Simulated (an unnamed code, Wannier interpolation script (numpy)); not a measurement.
# 2H PdTe2 monolayer: intrinsic spin Hall effect, part 3 of 3

Wanted: a Wannier model of 2H PdTe2 monolayer with spin–orbit coupling and its spin Hall conductivity.

unnamed code; PBE, plane waves, spinors with spin–orbit coupling; Wannier interpolation.

So far. Step 7 (Interpolation on dense meshes): On the meshes from coarse to fine the spin Hall component z:xy at 100 K reads 1.149, 1.179 and 1.180 (hbar/e) e²/h. The last step changes it by under 1 %, so at the Fermi energy the sum has settled for this model. Step 8 (Another try): States near the Fermi energy mix d with s and p character, which a model of d functions alone can't follow. The s and p orbitals have to be projected too.

### 9. A changed input

Level of this step: PBE plane-wave DFT on spinors with spin-orbit coupling, PAW potentials; Wannier functions; PAW set soft_1 (unnamed code).

This run tests a mistake that is easy to make.

Input file input.yaml:

```yaml
crystal:
  lattice:
    - [3.9485745505, 0.0, 0.0]
    - [-1.9742872752, 3.4195658694, 0.0]
    - [0.0, 0.0, 16.59]
  atoms:
    - { symbol: Pd, position: [0.0, 0.0, 0.5] }
    - { symbol: Te, position: [0.3333333333, 0.6666666667, 0.5903376754] }
    - { symbol: Te, position: [0.3333333333, 0.6666666667, 0.4096623246] }
kpoints:
  mp_grid: { grid: [6, 6, 1] }
scf:
  occupations: { method: fermi_dirac, width: 0.05 }
  n_extra_bands: 8
  max_iter: 120
  lower_state_search: "off"
hamiltonian:
  xc: pbe
  pseudopotentials: { kind: paw_fr, paw: { folder: soft_1 } }
magnetization:
  noncollinear: true
  spin_orbit: true
checkpoint:
  read: ck
output:
  wannier:
    kmesh: [4, 4, 1]
    projections:
      - { species: Pd, l: s, shell: 5 }
      - { species: Pd, l: d, shell: 4 }
      - { species: Te, l: s, shell: 5 }
    seedname: w
    disentanglement:
      window: [-11.75, 7.55]
      frozen_window: [-11.75, 0.55]
      conv_tol: 1.0e-07
      mix: 1.0
    minimise: true
    stability_check: false
    conv_tol: 1.0e-05
    max_iter: 1500
    write_tb: true
```

Launch:

```console
$ dft run input.yaml --threads 4 --pin off --max-ram 10240MiB --backend cpu --events-out ev --progress --plain --runs-dir out
```

Numbers of over 12 decimals in the logs are rounded to 6 here.

The program printed:

```text
Pd: the file doesn't list 5s, so it is added from the neutral free atom; the dataset's partial waves leave at most 4.1e-3 of an orbital's norm unspanned inside its sphere
scf.n_extra_bands = 8 over 50 filled bands (N_el = 50.0): the run solves 58 bands
Engine: dft, aarch64-unknown-linux-gnu
Pseudopotentials: kind: paw_fr
Pseudopotential: Pd, paw, valence charge 18, recommended cutoff 420 eV (normal), soft_1/Pd.paw
Pseudopotential: Te, paw, valence charge 16, recommended cutoff 420 eV (normal), soft_1/Te.paw
Functional definition: PBE
  parameter kappa = 0.804
  parameter beta = 0.066725
  exchange = pbe_x(kappa = kappa, mu = beta*pi^2/3)
  correlation = pbe_c(beta = beta)
non-collinear run that drives no moment, with spin-orbit: no starting moment large enough to seed its density (crystal.atoms[].spin), no starting occupations that ask for one, no magnetisation constraint and no magnetic field, so the semilocal B_xc is pinned to zero
Crystal: 3 atoms, lattice volume = 224.005 Å³
Basis set: ecut = 420 eV, 4423 PW (Γ)
Bands: 58, of which v1, the nominal top of the filled ones, is band 50 counted from 1 (49 counted from 0)
Symmetry: 12 space group operations + 12 with time reversal
Magnetic group: BNS 187.210 (UNI 1440), of the structure as read, at distance tolerance 6.1e-5 Å
k-points: 7 of 36 (time reversal used)
Projection manifold: j_resolved (fully-relativistic pseudo-atomic orbitals)
Non-local potential: Pd, projectors of the file, resolved by j, l = 0: 2, l = 1: 4, l = 2: 4, l = 3: 2
Non-local potential: Te, projectors of the file, resolved by j, l = 0: 2, l = 1: 4, l = 2: 4, l = 3: 2
PAW form: soft (Blöchl's): semilocal exchange-correlation on the pseudo side does not see the compensation charge
PAW one-centre angular grid: Pd, 590 points (default); XC on 96 Gauss nodes
PAW one-centre angular grid: Te, 590 points (default); XC on 64 Gauss nodes
Initial density: read from a saved state, or passed on in memory by an earlier SCF of this step, an earlier step, the calling program or the single point that the run made first
Stability of the state it starts from, as read at its close in the noncollinear treatment: not read negative (Ritz values of 1 − χ₀K, real part plus size of imaginary part, from 1.0 to 1.1, by its mixing steps under the symmetry group of the SCF that read it)
Initial wavefunctions: pseudopotential atomic-orbital guess
Functional: x = pbe(κ = 0.804, μ = 0.219515), c = pbe(β = 0.066725)
iter 1 solved again at ethr=2.46e-6 eV; its pass at ethr=3.10e-3 eV (dr2=1.23e-3 eV) is discarded
[...]
WARN: eigensolver did not converge in 7 slots of this pass, the one above among them; of largest residual over every band (k=3): 4 band(s) unlocked (lowest unlocked band 54, counted from 0; max residual 2.51e-3 eV among the unlocked bands, 2.51e-3 eV over every band); of lowest unlocked band (k=0): band 54
the Wannier pass solved 7 of the 16 points of its mesh, and has the states at the others by symmetry: states obtained by the crystal's operations at points that were solved too leave a residual of 1.37e-10 eV (read by the count's bands and the next), within 1.11e-5 eV
NSCF: frozen V_eff on 7 k-points
the Wannier pass solved 7 of the 16 points of its mesh, and has the states at the others by symmetry: states obtained by the crystal's operations at points that were solved too leave a residual of 1.37e-10 eV (read by the count's bands and the next), within 1.11e-5 eV
SCF converged after 3 iterations
Magnetization: |M| = 0.0000 μB,  M = (+0.0000, +0.0000, +0.0000) μB
Absolute magnetization: 0.0000 μB (∫|m|)
  site 0: m = (+0.0000, +0.0000, +0.0000) μB, |m| = 0.0000 μB  (R = 1.13 Å)
  site 1: m = (+0.0000, +0.0000, +0.0000) μB, |m| = 0.0000 μB  (R = 1.13 Å)
  site 2: m = (+0.0000, +0.0000, +0.0000) μB, |m| = 0.0000 μB  (R = 1.13 Å)
Free energy (F): -20940.862908 eV
Harris-Foulkes:  -20940.862908 eV  (|F-HF|=2.17e-9)
Internal energy: -20940.846816 eV  (E = F + TS)
E sigma→0 (E₀):  -20940.854862 eV
Entropy (-TS):   -0.016092 eV (-5.364 meV/atom)
Fermi energy:    1.545552 eV
--- Per-component energies (eV) ---
  E_band       = -1253.307051
  E_kinetic    = 792.083282
  E_local      = -30293.000364  (includes V_loc(G=0)·N_el)
  E_nonlocal   = 502.341660
  E_hartree    = 14670.227107
  E_xc         = -382.731033
  E_vxc        = -377.943574  (∫ρ·V_xc dr)
  E_paw        = -13160.229617  (= ΣΔE_a)
  E_vpaw       = -1217.241992  (= ΣTr[D̂ρ^β])
  E_aug_tail   = 0.000405  (compensation charges beyond the density's cutoff)
  E_ewald      = 6930.461744
  E_smearing   = -0.016092  (= −TS)
  E_closure    = 0.000000  (closes the sum)
  Σ components = -20940.862908   (vs F -20940.862908, Δ=0.00e0)
--- Band table (eV; the first three rows and the last of 7) ---
  k-point 0: bands = [... 46 lower, 2.0537, 2.0537, 2.0768, 2.0768, 2.4075, 2.4075, 2.7764, 2.7764, ... 4 higher]
  k-point 1: bands = [... 46 lower, 1.0037, 1.0037, 1.4548, 1.4548, 1.7127, 1.7127, 2.5260, 2.5260, ... 4 higher]
  k-point 2: bands = [... 46 lower, -0.1752, -0.1752, 0.4756, 0.4756, 2.1951, 2.1951, 2.5413, 2.5413, ... 4 higher]
  k-point 6: bands = [... 46 lower, -1.3881, -1.2152, -0.1712, 0.0868, 1.2410, 1.3896, 2.8629, 2.9113, ... 4 higher]
WARN: one of the run's output files is refused, and neither it nor the files that depend on it are written in full: <dir> frozen window holds 20 > num_wann = 16 bands at ik = 1 (ik counts from 0, the k-points of the .win, .mmn and .eig files from 1)
Error: <dir> frozen window holds 20 > num_wann = 16 bands at ik = 1 (ik counts from 0, the k-points of the .win, .mmn and .eig files from 1)
```

The job ended after 22 s (4 threads of Arm Neoverse V1, shared host; peak memory 1.1 GiB).

The run ended with an error.

The program's message: “Error: <dir> frozen window holds 20 > num_wann = 16 bands at ik = 1 (ik counts from 0, the k-points of the .win, .mmn and .eig files from 1)”

The fault put into the input: no p orbitals.

With these orbitals left out, the frozen window holds more states than there are functions. The missing orbitals have to be projected too.

### 10. A check by hand

The log gives 275.6 (ħ/e) × S/cm for a cell 16.59 Å high. A sheet's conductance is that value times the height: 275.6 S/cm × 16.59×10⁻⁸ cm = 4.572×10⁻⁵ S. One quantum is e²/h = 3.874×10⁻⁵ S, so the sheet carries 1.180 (ħ/e) × e²/h, whatever the vacuum.

### 11. Results

```yaml
spin_hall_conductivity_z_xy_spin_current_field_at_100_k: 1.18 (hbar/e) e²/h
wannier_functions: 28, miss along the path 25 meV r.m.s. near the Fermi energy
direct_gap_above_the_lowest_50_bands: open
z_index_of_the_sheet: 1
```

**Reading.** The spin Hall conductivity z:xy is 1.18 (hbar/e) e²/h. Within ±1.0 eV this spin Hall component is largest in size, about 1.2, with the Fermi energy shifted by 0.05 eV, and it changes sign in that range; away from zero shift the mesh wasn't checked. The Z₂ index is 1: the filled bands are those of a quantum spin Hall system, with protected edge states across the direct gap. But these bands overlap the next ones in energy by 0.84 eV, so the system conducts: the index belongs to the lowest 50 bands, and no quantised response follows. Semilocal functionals can invert narrow gaps falsely. The curvature on the map reaches about 48 Å². Only the intrinsic part is computed; wherever there are carriers, scattering adds side-jump and skew parts of either sign.

[Logs and program files are shortened in this print: banners, set-up blocks, solver, clock and traceback lines can be left out without a mark of their own.]

[Logs are printed without paths, hosts, clocks, repeated set-up lines and the standing remarks that a program may print on its own settings, such as how far it seeks lower states.]

[Hosts, paths, dates, database ids (printed as entryN), source tags and the programs' standing remarks are cut or masked in the printed files.]

[Where a cell is said to come from a database of computed structures, the database is the Materials Project.]

[Lattice constants of own cells that a recipe calls measured were typed without a cited source.]
